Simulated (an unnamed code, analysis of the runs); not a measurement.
# linear Pb chain: one bond drawn out, part 3 of 4

How fast does the current decay across a gap in a linear Pb chain?

unnamed code; DFT LDA, plane waves, PAW; relaxation of a chain's period (the session's first sound run).

So far, conductance of the junction (G₀): step 4 (transmission, stretch of the bond -0.2 Å) 2.95; step 5 (stretch of the bond 0.3 Å) 2.87.

## 6. Conductance and thermopower from T(E)

This step: Landauer integrals over the computed T(E), interpolated linearly between its energies (analysis of the runs above).

Conductance and thermopower are moments of T(E) over the thermal window; sliding the window along E stands for a gate that leaves T(E) rigid.

This step gave:

* conductance at 300 K, interpolated from T(E): 2.867 G₀
* thermopower at 300 K: 0.07341 μV/K
* Lorenz number over L0: 0.9985

T(E) held rigid; rough near sharp steps of T(E). Conductance at 300 K against shift of the leads' level:

| shift of the leads' level (eV) | conductance at 300 K (G₀) |
| --- | --- |
| -1.6 | 0.961 |
| -1.4 | 0.965 |
| -1.2 | 0.968 |
| -1.0 | 0.972 |
| -0.8 | 1.45 |
| -0.6 | 2.48 |
| -0.4 | 2.77 |
| -0.2 | 2.85 |
| 0.0 | 2.87 |
| 0.2 | 2.85 |
| 0.4 | 2.82 |
| 0.6 | 2.79 |
| 0.8 | 2.77 |
| 1.0 | 2.75 |
| 1.2 | 2.74 |
| 1.4 | 2.74 |
| 1.6 | 2.73 |

T(E) held rigid; rough near sharp steps of T(E). Thermopower at 300 K against shift of the leads' level:

shift of the leads' level (eV), thermopower at 300 K (μV/K) and a bar from the least value:
```
    -1.65       -0.2 #############################
    -1.55       -0.2 #############################
    -1.40       -0.1 #############################
    -1.30       -0.1 #############################
    -1.20       -0.1 #############################
    -1.10       -0.1 #############################
    -0.95       -2.3 ###########################
    -0.85      -28.9 
    -0.75      -27.0 ##
    -0.65      -10.7 ###################
    -0.50       -3.8 ##########################
    -0.40       -2.0 ############################
    -0.30       -1.1 ############################
    -0.15       -0.3 #############################
    -0.05        0.0 ##############################
     0.05        0.2 ##############################
     0.15        0.3 ##############################
     0.30        0.4 ##############################
     0.40        0.4 ##############################
     0.50        0.4 ##############################
     0.65        0.3 ##############################
     0.75        0.3 ##############################
     0.85        0.2 ##############################
     0.95        0.2 ##############################
     1.10        0.1 ##############################
     1.20        0.1 ##############################
     1.30        0.1 ##############################
     1.40        0.1 ##############################
     1.55        0.0 ##############################
     1.65        0.0 ##############################
```

The two levels move by half the bias each and T(E) is held rigid. Current from the zero-bias T(E) against bias:

| bias (V) | current from the zero-bias T(E) (μA) |
| --- | --- |
| 0.000 | 0 |
| 0.100 | 22.2 |
| 0.200 | 44.4 |
| 0.300 | 66.6 |
| 0.400 | 88.7 |
| 0.500 | 111 |
| 0.600 | 133 |
| 0.700 | 155 |
| 0.800 | 176 |
| 0.900 | 198 |
| 1.000 | 219 |
| 1.100 | 240 |
| 1.200 | 261 |
| 1.300 | 281 |
| 1.400 | 300 |
| 1.500 | 319 |
| 1.600 | 336 |
| 1.700 | 352 |
| 1.800 | 366 |
| 1.900 | 381 |
| 2.000 | 395 |

By hand, Mott's formula: S = −(π²k²T/3e) d ln T/dE, and π²k²T/3e = 7.33 μV/K × eV at 300 K. The computed T is 2.87 at -0.075 eV and 2.86 at +0.065 eV, so d ln T/dE ≈ -0.00950 per eV and S ≈ 0.0696 μV/K, against 0.0734 from the integrals.

The thermopower is 0.0734 μV/K. The Lorenz ratio is 1.00, where the Wiedemann-Franz law gives 1. Moving the level by up to 0.1 eV either way gives -0.16 to 0.24 μV/K.

## 7. The open system, stretch of the bond 0.7 Å

This step: DFT LDA, plane waves, PAW; transmission of a junction in a chain (unnamed code).

The bond is now opened by 0.7 Å, the other bonds kept.

The cell differs from the one that the last finished run ended in (c 33.789 → 34.189 Å).

Input file input.yaml:

```yaml
crystal:
  lattice:
    - [7.5, 0.0, 0.0]
    - [0.0, 7.5, 0.0]
    - [0.0, 0.0, 34.189351048]
  atoms:
    - { symbol: Pb, position: [0.5, 0.5, 0.0] }
    - { symbol: Pb, position: [0.5, 0.5, 0.081627149] }
    - { symbol: Pb, position: [0.5, 0.5, 0.163254298] }
    - { symbol: Pb, position: [0.5, 0.5, 0.244881447] }
    - { symbol: Pb, position: [0.5, 0.5, 0.326508596] }
    - { symbol: Pb, position: [0.5, 0.5, 0.408135745] }
    - { symbol: Pb, position: [0.5, 0.5, 0.510237106] }
    - { symbol: Pb, position: [0.5, 0.5, 0.591864255] }
    - { symbol: Pb, position: [0.5, 0.5, 0.673491404] }
    - { symbol: Pb, position: [0.5, 0.5, 0.755118553] }
    - { symbol: Pb, position: [0.5, 0.5, 0.836745702] }
    - { symbol: Pb, position: [0.5, 0.5, 0.918372851] }
kpoints:
  mp_grid: { grid: [1, 1, 4] }
scf:
  occupations: { method: fermi_dirac, width: 0.05 }
hamiltonian:
  xc: lda
output:
  transmission:
    e_range: [-2, 2]
    de: 0.035
    kmesh: [1, 1]
    reduced_basis: true
    leads: [[11, 0]]
  dos: { projected: true, e_range: [-4, 3] }
  write_potential: true
  write_density: true
  volumetric_format: npy
```

Command:

```console
> dft run input.yaml --threads 4 --pin off --max-ram 8192MiB --backend cpu --events-out ev --progress --plain --runs-dir out
```

Numbers of over 12 decimals in the logs are rounded to 6 here.

Output:

```text
[...]
Crystal: 12 atoms, lattice volume = 1923.151 Å³
Basis set: ecut = 420 eV, 37611 PW (Γ)
Bands: 101, of which v1, the nominal top of the filled ones, is band 84 counted from 1 (83 counted from 0)
Symmetry: 16 space group operations
[...]
k-points: 3 of 4
[...]
basis      : 497 plane waves across, 43 finite elements along
  points     : 1, standing for a mesh of 1 x 1
[...]
filled         : 0.8 meV under the level at which it is neutral
    channels       : 3.000000e0 a spin
[...]
junction   : crystal 0 to crystal 0, -0.70 to 30.70 Å
    transmission   : 2.297375e0 a spin
[...]
conductance    : 3.1585e14 S/m² at 300 K (3.1581e14 on every other energy)
[...]
resistance     : 7.4614e-4 Ω µm² beyond half of each lead's own
[key lines of the parts left out:]
SCF converged after 9 iterations
Free energy (F): -139208.118596 eV
Fermi energy:    -1.537126 eV
```

Run time: 39 s. Hardware: 4 threads of Arm Neoverse V1, shared host; peak memory 3 GiB; 2.4 min of CPU time.

Table of transmission, one spin by energy, zero at the Fermi level:

| energy (eV) | transmission, one spin |
| --- | --- |
| -2.000 | 0.695 |
| -1.895 | 0.715 |
| -1.790 | 0.732 |
| -1.685 | 0.747 |
| -1.615 | 0.756 |
| -1.510 | 0.769 |
| -1.405 | 0.781 |
| -1.300 | 0.792 |
| -1.195 | 0.802 |
| -1.090 | 0.811 |
| -0.985 | 0.820 |
| -0.915 | 0.825 |
| -0.810 | 0.901 |
| -0.705 | 1.16 |
| -0.600 | 1.42 |
| -0.495 | 1.69 |
| -0.390 | 1.94 |
| -0.285 | 2.13 |
| -0.215 | 2.22 |
| -0.110 | 2.29 |
| -0.040 | 2.30 |
| -0.005 | 2.30 |
| 0.100 | 2.27 |
| 0.205 | 2.22 |
| 0.310 | 2.16 |
| 0.415 | 2.11 |
| 0.485 | 2.08 |
| 0.590 | 2.04 |
| 0.695 | 2.00 |
| 0.800 | 1.98 |
| 0.905 | 1.96 |
| 1.010 | 1.95 |
| 1.115 | 1.94 |
| 1.185 | 1.93 |
| 1.290 | 1.93 |
| 1.395 | 1.93 |
| 1.500 | 1.93 |
| 1.605 | 1.94 |
| 1.710 | 1.94 |
| 1.815 | 1.95 |
| 1.885 | 1.96 |

The conductance is 2.29 G₀, with 3 channels a spin open in the lead. The conductance is 0.80 times that of the last run that gave one. The lead's Hamiltonian steps by 9.7 meV, which the program lets pass, though it counts in the error estimate.

## 8. Transmission, stretch of the bond 1.2 Å

The bond is now opened by 1.2 Å, the other bonds kept.

The cell differs from the one that the last finished run ended in (c 34.189 → 34.689 Å).

input.yaml, the sections that differ from step 7:

```yaml
crystal:
  lattice:
    - [7.5, 0.0, 0.0]
    - [0.0, 7.5, 0.0]
    - [0.0, 0.0, 34.689351048]
  atoms:
    - { symbol: Pb, position: [0.5, 0.5, 0.0] }
    - { symbol: Pb, position: [0.5, 0.5, 0.080450604] }
    - { symbol: Pb, position: [0.5, 0.5, 0.160901209] }
    - { symbol: Pb, position: [0.5, 0.5, 0.241351813] }
    - { symbol: Pb, position: [0.5, 0.5, 0.321802417] }
    - { symbol: Pb, position: [0.5, 0.5, 0.402253021] }
    - { symbol: Pb, position: [0.5, 0.5, 0.517296374] }
    - { symbol: Pb, position: [0.5, 0.5, 0.597746979] }
    - { symbol: Pb, position: [0.5, 0.5, 0.678197583] }
    - { symbol: Pb, position: [0.5, 0.5, 0.758648187] }
    - { symbol: Pb, position: [0.5, 0.5, 0.839098791] }
    - { symbol: Pb, position: [0.5, 0.5, 0.919549396] }
# kpoints, scf, hamiltonian, output: as in step 7
```

Output:

```text
[...]
Crystal: 12 atoms, lattice volume = 1951.276 Å³
Basis set: ecut = 420 eV, 38243 PW (Γ)
Bands: 101, of which v1, the nominal top of the filled ones, is band 84 counted from 1 (83 counted from 0)
Symmetry: 16 space group operations
[...]
k-points: 3 of 4
[...]
basis      : 497 plane waves across, 44 finite elements along
  points     : 1, standing for a mesh of 1 x 1
[...]
filled         : 9.4 meV over the level at which it is neutral
    channels       : 3.000000e0 a spin
[...]
junction   : crystal 0 to crystal 0, -0.70 to 31.20 Å
    transmission   : 1.329945e0 a spin
[...]
conductance    : 1.8255e14 S/m² at 300 K (1.8250e14 on every other energy)
[...]
resistance     : 3.0582e-3 Ω µm² beyond half of each lead's own
[key lines of the parts left out:]
SCF converged after 10 iterations
Free energy (F): -139207.817196 eV
Fermi energy:    -1.561685 eV
```

Elapsed: 40 s, on 4 threads; peak memory 3.1 GiB; 2.4 min of CPU time.

The transmission, one spin by energy, zero at the Fermi level:

| energy (eV) | transmission, one spin |
| --- | --- |
| -2.000 | 0.315 |
| -1.790 | 0.360 |
| -1.615 | 0.395 |
| -1.405 | 0.436 |
| -1.195 | 0.475 |
| -0.985 | 0.510 |
| -0.810 | 0.557 |
| -0.600 | 0.711 |
| -0.390 | 0.982 |
| -0.215 | 1.22 |
| -0.005 | 1.33 |
| 0.205 | 1.26 |
| 0.415 | 1.17 |
| 0.590 | 1.11 |
| 0.800 | 1.08 |
| 1.010 | 1.07 |
| 1.185 | 1.08 |
| 1.395 | 1.10 |
| 1.605 | 1.12 |
| 1.815 | 1.16 |

The conductance is 1.33 G₀, with 3 channels a spin open in the lead. The conductance is 0.58 times that of the last run that gave one. The lead's Hamiltonian steps by 19.4 meV, which the program lets pass, though it counts in the error estimate.

## 9. The open system, stretch of the bond 1.8 Å

The bond is now opened by 1.8 Å, the other bonds kept.

The cell differs from the one that the last finished run ended in (c 34.689 → 35.289 Å).

Input file input.yaml:

```yaml
crystal:
  lattice:
    - [7.5, 0.0, 0.0]
    - [0.0, 7.5, 0.0]
    - [0.0, 0.0, 35.289351048]
  atoms:
    - { symbol: Pb, position: [0.5, 0.5, 0.0] }
    - { symbol: Pb, position: [0.5, 0.5, 0.079082759] }
    - { symbol: Pb, position: [0.5, 0.5, 0.158165519] }
    - { symbol: Pb, position: [0.5, 0.5, 0.237248278] }
    - { symbol: Pb, position: [0.5, 0.5, 0.316331037] }
    - { symbol: Pb, position: [0.5, 0.5, 0.395413796] }
    - { symbol: Pb, position: [0.5, 0.5, 0.525503444] }
    - { symbol: Pb, position: [0.5, 0.5, 0.604586204] }
    - { symbol: Pb, position: [0.5, 0.5, 0.683668963] }
    - { symbol: Pb, position: [0.5, 0.5, 0.762751722] }
    - { symbol: Pb, position: [0.5, 0.5, 0.841834481] }
    - { symbol: Pb, position: [0.5, 0.5, 0.920917241] }
kpoints:
  mp_grid: { grid: [1, 1, 4] }
scf:
  occupations: { method: fermi_dirac, width: 0.05 }
hamiltonian:
  xc: lda
output:
  transmission:
    e_range: [-2, 2]
    de: 0.035
    kmesh: [1, 1]
    reduced_basis: true
    leads: [[11, 0]]
  dos: { projected: true, e_range: [-4, 3] }
  write_potential: true
  write_density: true
  volumetric_format: npy
  elf: true
```

Output:

```text
[...]
Crystal: 12 atoms, lattice volume = 1985.026 Å³
Basis set: ecut = 420 eV, 38877 PW (Γ)
Bands: 101, of which v1, the nominal top of the filled ones, is band 84 counted from 1 (83 counted from 0)
Symmetry: 16 space group operations
[...]
k-points: 3 of 4
[...]
basis      : 497 plane waves across, 44 finite elements along
  points     : 1, standing for a mesh of 1 x 1
[...]
filled         : 14.2 meV over the level at which it is neutral
    channels       : 3.000000e0 a spin
[...]
junction   : crystal 0 to crystal 0, -0.70 to 31.80 Å
    transmission   : 5.225298e-1 a spin
[...]
conductance    : 7.1765e13 S/m² at 300 K (7.1755e13 on every other energy)
[...]
resistance     : 1.1514e-2 Ω µm² beyond half of each lead's own
[key lines of the parts left out:]
SCF converged after 10 iterations
Free energy (F): -139207.624494 eV
Fermi energy:    -1.592373 eV
```

Run time: 41 s. Hardware: 4 threads; peak memory 3.1 GiB; 2.5 min of CPU time.

The conductance is 0.521 G₀, with 3 channels a spin open in the lead. The conductance is 0.39 times that of the last run that gave one. The lead's Hamiltonian steps by 33.1 meV, which the program calls too much for a lead.

## 10. Conductance and thermopower from T(E)

This step: Landauer integrals over the computed T(E), interpolated linearly between its energies (analysis of the runs above).

This step gave:

```
conductance at 300 K, interpolated from T(E) : 0.5208 G₀
thermopower at 300 K                         : -1.231 μV/K
Lorenz number over L0                        : 0.9880
```

T(E) held rigid; rough near sharp steps of T(E). The conductance at 300 K by shift of the leads' level:

| shift of the leads' level (eV) | conductance at 300 K (G₀) |
| --- | --- |
| -1.65 | 0.124 |
| -1.55 | 0.135 |
| -1.40 | 0.152 |
| -1.30 | 0.164 |
| -1.20 | 0.177 |
| -1.10 | 0.190 |
| -0.95 | 0.209 |
| -0.85 | 0.223 |
| -0.75 | 0.244 |
| -0.65 | 0.268 |
| -0.50 | 0.321 |
| -0.40 | 0.368 |
| -0.30 | 0.419 |
| -0.15 | 0.487 |
| -0.05 | 0.514 |
| 0.05 | 0.523 |
| 0.15 | 0.518 |
| 0.30 | 0.500 |
| 0.40 | 0.490 |
| 0.50 | 0.483 |
| 0.65 | 0.481 |
| 0.75 | 0.483 |
| 0.85 | 0.489 |
| 0.95 | 0.496 |
| 1.10 | 0.511 |
| 1.20 | 0.523 |
| 1.30 | 0.536 |
| 1.40 | 0.550 |
| 1.55 | 0.574 |
| 1.65 | 0.591 |

T(E) held rigid; rough near sharp steps of T(E). Thermopower at 300 K against shift of the leads' level:

| shift of the leads' level (eV) | thermopower at 300 K (μV/K) |
| --- | --- |
| -1.65 | -6.29 |
| -1.55 | -6.09 |
| -1.45 | -5.87 |
| -1.40 | -5.76 |
| -1.30 | -5.51 |
| -1.20 | -5.23 |
| -1.10 | -4.92 |
| -1.05 | -4.76 |
| -0.95 | -4.57 |
| -0.85 | -5.89 |
| -0.75 | -6.55 |
| -0.65 | -7.71 |
| -0.60 | -8.52 |
| -0.50 | -9.73 |
| -0.40 | -9.88 |
| -0.30 | -8.85 |
| -0.20 | -6.75 |
| -0.15 | -5.40 |
| -0.05 | -2.54 |
| 0.05 | -0.121 |
| 0.15 | 1.32 |
| 0.20 | 1.66 |
| 0.30 | 1.72 |
| 0.40 | 1.29 |
| 0.50 | 0.690 |
| 0.60 | 0.0983 |
| 0.65 | -0.168 |
| 0.75 | -0.628 |
| 0.85 | -0.992 |
| 0.95 | -1.27 |
| 1.05 | -1.49 |
| 1.10 | -1.58 |
| 1.20 | -1.74 |
| 1.30 | -1.87 |
| 1.40 | -1.98 |
| 1.45 | -2.04 |
| 1.55 | -2.13 |
| 1.65 | -2.22 |

The two levels move by half the bias each and T(E) is held rigid. Table of current from the zero-bias T(E) by bias:

| bias (V) | current from the zero-bias T(E) (μA) |
| --- | --- |
| 0.000 | 0 |
| 0.100 | 4.03 |
| 0.200 | 8.03 |
| 0.300 | 12.0 |
| 0.400 | 15.8 |
| 0.500 | 19.5 |
| 0.600 | 23.2 |
| 0.700 | 26.7 |
| 0.800 | 30.0 |
| 0.900 | 33.3 |
| 1.000 | 36.5 |
| 1.100 | 39.5 |
| 1.200 | 42.5 |
| 1.300 | 45.5 |
| 1.400 | 48.3 |
| 1.500 | 51.2 |
| 1.600 | 54.0 |
| 1.700 | 56.8 |
| 1.800 | 59.5 |
| 1.900 | 62.2 |
| 2.000 | 65.0 |

The thermopower is -1.23 μV/K. The Lorenz ratio is 0.99, where the Wiedemann-Franz law gives 1. Moving the level by up to 0.1 eV either way gives -4.0 to 0.74 μV/K.

## 11. Transmission between the leads, stretch of the bond 2.5 Å

This step: DFT LDA, plane waves, PAW; transmission of a junction in a chain (unnamed code).

The bond is now opened by 2.5 Å, the other bonds kept.

The cell differs from the one that the last finished run ended in (c 35.289 → 35.989 Å).

Input file input.yaml:

```yaml
crystal:
  lattice:
    - [7.5, 0.0, 0.0]
    - [0.0, 7.5, 0.0]
    - [0.0, 0.0, 35.989351048]
  atoms:
    - { symbol: Pb, position: [0.5, 0.5, 0.0] }
    - { symbol: Pb, position: [0.5, 0.5, 0.077544584] }
    - { symbol: Pb, position: [0.5, 0.5, 0.155089168] }
    - { symbol: Pb, position: [0.5, 0.5, 0.232633752] }
    - { symbol: Pb, position: [0.5, 0.5, 0.310178336] }
    - { symbol: Pb, position: [0.5, 0.5, 0.38772292] }
    - { symbol: Pb, position: [0.5, 0.5, 0.534732496] }
    - { symbol: Pb, position: [0.5, 0.5, 0.61227708] }
    - { symbol: Pb, position: [0.5, 0.5, 0.689821664] }
    - { symbol: Pb, position: [0.5, 0.5, 0.767366248] }
    - { symbol: Pb, position: [0.5, 0.5, 0.844910832] }
    - { symbol: Pb, position: [0.5, 0.5, 0.922455416] }
kpoints:
  mp_grid: { grid: [1, 1, 4] }
scf:
  occupations: { method: fermi_dirac, width: 0.05 }
hamiltonian:
  xc: lda
output:
  transmission:
    e_range: [-2, 2]
    de: 0.035
    kmesh: [1, 1]
    reduced_basis: true
    leads: [[11, 0]]
  dos: { projected: true, e_range: [-4, 3] }
  write_potential: true
  write_density: true
  volumetric_format: npy
```

Output:

```text
[...]
Crystal: 12 atoms, lattice volume = 2024.401 Å³
Basis set: ecut = 420 eV, 39577 PW (Γ)
Bands: 101, of which v1, the nominal top of the filled ones, is band 84 counted from 1 (83 counted from 0)
Symmetry: 16 space group operations
[...]
k-points: 3 of 4
[...]
basis      : 497 plane waves across, 45 finite elements along
  points     : 1, standing for a mesh of 1 x 1
[...]
filled         : 14.3 meV over the level at which it is neutral
    channels       : 3.000000e0 a spin
[...]
junction   : crystal 0 to crystal 0, -0.70 to 32.50 Å
    transmission   : 1.425269e-1 a spin
[...]
conductance    : 1.9619e13 S/m² at 300 K (1.9621e13 on every other energy)
[...]
resistance     : 4.8550e-2 Ω µm² beyond half of each lead's own
[key lines of the parts left out:]
SCF converged after 11 iterations
Free energy (F): -139207.537719 eV
Fermi energy:    -1.629150 eV
```

Run time: 40 s. Hardware: 4 threads; peak memory 3.2 GiB; 2.4 min of CPU time.

Table of transmission, one spin by energy, zero at the Fermi level:

energy (eV), transmission, one spin and a bar:
```
    -2.00      0.017 
    -1.90      0.020 
    -1.79      0.022 
    -1.69      0.025 #
    -1.58      0.028 #
    -1.48      0.032 #
    -1.37      0.035 ##
    -1.23      0.041 ##
    -1.12      0.045 ###
    -1.02      0.050 ###
    -0.92      0.055 ###
    -0.81      0.061 ####
    -0.70      0.068 #####
    -0.60      0.076 #####
    -0.49      0.086 ######
    -0.39      0.099 ########
    -0.28      0.113 #########
    -0.18      0.126 ##########
    -0.07      0.137 ###########
    -0.01      0.143 ############
     0.07      0.146 ############
     0.17      0.149 ############
     0.28      0.150 ############
     0.38      0.152 #############
     0.48      0.156 #############
     0.59      0.160 #############
     0.69      0.166 ##############
     0.80      0.173 ##############
     0.91      0.182 ###############
     1.01      0.191 ################
     1.11      0.201 #################
     1.22      0.213 ##################
     1.36      0.230 ####################
     1.47      0.244 #####################
     1.57      0.260 ######################
     1.68      0.277 ########################
     1.78      0.297 ##########################
     1.89      0.318 ############################
     1.99      0.341 ##############################
```

The conductance is 0.142 G₀, with 3 channels a spin open in the lead. The conductance is 0.27 times that of the last run that gave one. The lead's Hamiltonian steps by 39.7 meV, which the program calls too much for a lead.

(Continued in part 4 of 4.)

[Logs are printed without paths, hosts, clocks, repeated set-up lines and the standing remarks that a program may print on its own settings, such as how far it seeks lower states.]

[Hosts, paths, dates, database ids (printed as entryN), source tags and the programs' standing remarks are cut or masked in the printed files.]
